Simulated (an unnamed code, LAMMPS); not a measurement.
# A ladder of settings on liquid 80P2O5-7Fe2O3-13Na2O (mol %) at 1500 K (95 atoms), part 2 of 2

Aim: see how far forces, energy and pressure of liquid 80P2O5-7Fe2O3-13Na2O (mol %) at 1500 K (95 atoms) move when the settings change, and what each change costs. A setting counts as converged where the r.m.s. difference of forces stays under 1 % of the r.m.s. force.

unnamed code; Kohn-Sham DFT, PBE, PAW (set soft_2), plane waves.

The cell: 24 P, 2 Fe, 4 Na and 65 O. The network of bonds at the start is that of the classical potential that made the cell. Without a Hubbard term or exact exchange, open shells on Fe are likely too delocalised. Sampling is at Γ alone, for a cell whose shortest periodic width is 11 Å.

So far. Step 7 (Cutoff 500 eV): Forces differ from the reference by 1.2 meV/Å r.m.s., 0.052 % of their size, well within a tolerance of 1 %; the energy by -4.0 meV/atom and the pressure by +0.023 GPa.

In doubt: on Fe and Co compounds r2SCAN can change the orbital order between nearby geometries, unless the shell is half filled (step 4), which bears on forces and vibrations.

## Step 9: What the reference run shows (continued)

Spin density in the bc plane at fractional x = 0.070, with atoms of P and Na and O within 0.2 Å of it.

Ten even steps from '0' (-0.02 e/Å³) to '9' (0.19 e/Å³), each cell a mean:
```
1111100111111111135411012532111
1111000111111111111111111122111
1111111000011111111111111111111
1111110000001111111111111111111
1111111000011111111111111111111
1111111101111111111111111111111
1111111111111111111111111111111
1111110000011111111111111111111
1110010000011111111111111111111
0010000000011111111111111111110
0010011110001111111111111111100
1111111100011111111111111111110
1111111111110111111111111111111
1111111111000111111111111111111
1111111111111111111111111111111
1111111111111111111111111111111
1111111111111111111111111111111
1111111111111111111111111111111
1111111111111111111111111111111
1111111111111111111111111111111
1111111111111111111111111111111
1111111111111111111111221111111
1111111111111111135311111111111
1111001111111111259821111221111
```
Columns run along b (11.0 Å), rows up along c (11.0 Å). Atoms in or near the plane, at fractional coordinates: P at (0.28, 0.90), P at (0.84, 0.83), Na at (0.04, 0.18), O at (0.83, 0.97), O at (0.12, 0.60), O at (0.59, 0.01), O at (0.17, 0.96), O at (0.33, 0.53).

Valence density in the bc plane at fractional x = 0.070, with atoms of P and Na and O within 0.2 Å of it. It is the smooth field of the valence electrons, not physical close to the nuclei.

Values in e/Å³, 13 rows by 16 columns, each cell a mean:
```
 0  0  5  3  1  1  1  0  1  2  1  0  1  5  1  0
 0  0  1  1  0  1  1  0  0  0  0  0  1  1  1  0
 0  0  0  0  1  0  0  0  0  0  0  0  1  0  1  1
 0  0  0  0  1  0  0  0  2  1  0  0  0  0  0  1
 0  3  2  1  0  0  0  0  3  1  0  0  0  0  0  0
 1  3  3  0  1  4  1  0  0  0  0  1  0  0  0  0
 1  1  0  0  1  4  1  0  0  0  1  3  1  0  0  1
 2  1  0  0  0  1  1  1  1  1  1  1  0  0  0  0
 1  1  0  0  1  1  1  1  1  1  1  1  0  0  0  0
 1  0  0  0  0  0  0  0  0  0  1  1  0  0  0  0
10  5  0  0  0  0  0  0  0  0  0  0  0  0  0  0
 1  1  0  0  0  0  0  0  0  0  0  0  0  0  0  0
 0  0  1  1  0  0  0  0  1  5  2  0  1  2  0  0
```
Columns run along b (11.0 Å), rows up along c (11.0 Å). Atoms in or near the plane, at fractional coordinates: P at (0.28, 0.90), P at (0.84, 0.83), Na at (0.04, 0.18), O at (0.83, 0.97), O at (0.12, 0.60), O at (0.59, 0.01), O at (0.17, 0.96), O at (0.33, 0.53).

Mean intrinsic-atomic-orbital charges: Fe +1.51, Na +0.81, O -0.90, P +2.18 e. The cell holds a total moment of 10.0 μB; no search proves this magnetic order the lowest. Just under the Fermi level the largest share is O p (93 % of the projected weight), just over it Fe d (48 % of the projected weight).

## Step 10: Structure statistics

Bonds and neighbours are counted at the geometry of the runs.

Density 2.49 g/cm³, 13.93 Å³ an atom.

g(r), total and by pair (bins of 0.2 Å):

```tsv
r (Å)	total	O-O	O-P	O-Na	O-Fe	P-P	P-Na
1.40	1.51	0.00	4.38	0.00	0.00	0.00	0.00
1.60	3.04	0.00	8.78	0.00	0.00	0.00	0.00
1.80	0.15	0.00	0.33	0.00	1.15	0.00	0.00
2.00	0.18	0.00	0.00	0.49	5.21	0.00	0.00
2.20	0.14	0.05	0.00	1.25	1.68	0.00	0.00
2.40	1.42	2.73	0.00	1.44	2.10	0.00	0.00
2.60	1.53	3.04	0.00	1.22	0.00	0.00	0.00
2.80	0.62	1.08	0.13	0.78	0.00	0.23	0.00
3.00	0.67	0.70	0.41	0.21	0.00	2.79	0.00
3.20	0.84	0.76	0.56	0.99	0.00	2.59	1.10
3.40	0.79	0.72	0.96	0.36	1.07	0.33	0.96
3.60	0.92	0.64	1.43	0.30	1.86	0.14	1.67
3.80	1.20	0.82	1.91	1.11	0.54	0.26	1.94
4.00	1.34	0.97	1.93	1.25	2.24	0.79	0.70
4.20	1.13	0.78	1.42	0.81	2.26	1.96	0.92
4.40	0.92	0.90	0.80	0.94	1.88	1.15	1.15
4.60	1.00	1.25	0.73	1.15	0.40	1.04	0.26
4.80	1.21	1.65	0.66	1.58	0.17	1.50	0.71
5.00	1.14	1.27	0.89	1.06	0.49	1.62	1.77
5.20	1.02	1.13	0.82	1.12	1.19	0.94	1.02
5.40	0.84	0.81	0.85	0.90	0.70	0.94	1.13
```

Local excerpt of 13 atoms (numbers count through the whole input) about P20, which bears the longest force; x, y, z are measured from there.

```tsv
atom	x	y	z	distance (Å)	intrinsic-atomic-orbital charge (e)	moment (μB)	Fx	Fy	Fz (eV/Å)
P20	0.00	0.00	0.00	0.00	2.21	0.01	2.37	4.55	9.22
O71	-0.78	-0.18	-1.23	1.47	-0.83	0.01	-0.97	-1.16	-5.65
O86	1.40	0.45	0.22	1.48	-0.89	0.03	0.28	-0.59	-1.73
O85	-0.96	0.93	0.82	1.56	-0.94	0.16	-0.27	0.41	-0.17
O43	-0.18	-1.29	0.87	1.57	-0.88	0.01	-0.41	-3.20	0.93
P9	-2.03	0.48	-1.91	2.83	2.13	0.00	-7.92	-3.13	-1.55
P23	-0.68	-2.46	1.84	3.14	2.15	0.00	2.11	1.07	-0.68
O79	-2.63	1.68	-1.08	3.30	-0.88	0.00	2.82	-4.82	-0.95
Fe26	-2.22	1.41	2.19	3.43	1.47	3.58	0.60	-1.01	0.52
O48	-0.26	1.17	3.30	3.51	-0.93	0.06	0.37	-3.43	-0.03
O51	-0.47	3.54	-0.21	3.57	-0.97	0.03	0.32	-2.22	0.69
O78	2.13	0.19	-2.95	3.64	-0.90	0.07	2.36	1.09	0.32
O33	-2.04	-2.87	1.20	3.71	-0.87	0.00	1.65	0.13	0.28
```

## Step 11: Summary of results

| Item | Value |
| --- | --- |
| free energy per atom | -736.0299 eV/atom |
| pressure | 2.598 GPa |
| r.m.s. force component | 2.409 eV/Å |
| wall time of the 5 DFT runs | 33 min |

What this shows: Tightening the reference moves its forces by 0.052 % with a cutoff of 500 eV, within the tolerance. No finished run tests a denser k-mesh on its own, so convergence there is open, and in a cell without a clear gap sampling can be the largest error. Of the other numerical variants, cutoff 200 eV (31 %) lies over 1 %. The change to dispersion D3(BJ)+ATM moves the forces by 13 meV/Å r.m.s. (0.55 %). Left aside here: functional r2SCAN (500 eV) (292 meV/Å).

3 levels are partly filled, by over 2 % (at Γ alone): no clear gap opens at this level. The cell holds a total moment of 10.0 μB; no search proves this magnetic order the lowest.

Caveats: The force components of 2.4 eV/Å r.m.s. come partly from thermal motion and partly from the difference between the classical potential and DFT. The run was spin polarised, started with 2 parallel moments, ending at 10.0 μB in the cell; that starting order needn't be the real material's, and it bears on forces, charges and levels. The moments were started parallel, whereas the real liquid is a paramagnet at this temperature. The pressure of 2.6 GPa is that of one thermal frame, in which the classical model's bond lengths enter as well as the volume, without the kinetic term.

Measured cost of this study's runs, whether or not they are used above (Na4Fe2P24O65, 95 atoms), on shared hosts:

| program | run | level | k-mesh | cutoff | hardware | wall time |
| --- | --- | --- | --- | --- | --- | --- |
| unnamed code | SCF and DOS | PBE, spin-polarised | 1×1×1 | 420 eV | 4 threads of Arm Neoverse V1 | 2.5 min |
| unnamed code | SCF and DOS | r2SCAN, spin-polarised | 1×1×1 | 500 eV | 4 threads of Arm Neoverse V1 | 24 min |
| unnamed code | SCF and DOS | PBE+D3(BJ), spin-polarised | 1×1×1 | 420 eV | 4 threads of Arm Neoverse V1 | 2.4 min |
| unnamed code | SCF and DOS (altered settings) | PBE, spin-polarised | 1×1×1 | 200 eV | 4 threads of Arm Neoverse V1 | 68 s |
| unnamed code | SCF and DOS | PBE, spin-polarised | 1×1×1 | 500 eV | 4 threads of Arm Neoverse V1 | 3 min |

[Logs are printed without paths, hosts, clocks, repeated set-up lines and the standing remarks that a program may print on its own settings, such as how far it seeks lower states.]

[Hosts, paths, dates, database ids (printed as entryN), source tags and the programs' standing remarks are cut or masked in the printed files.]
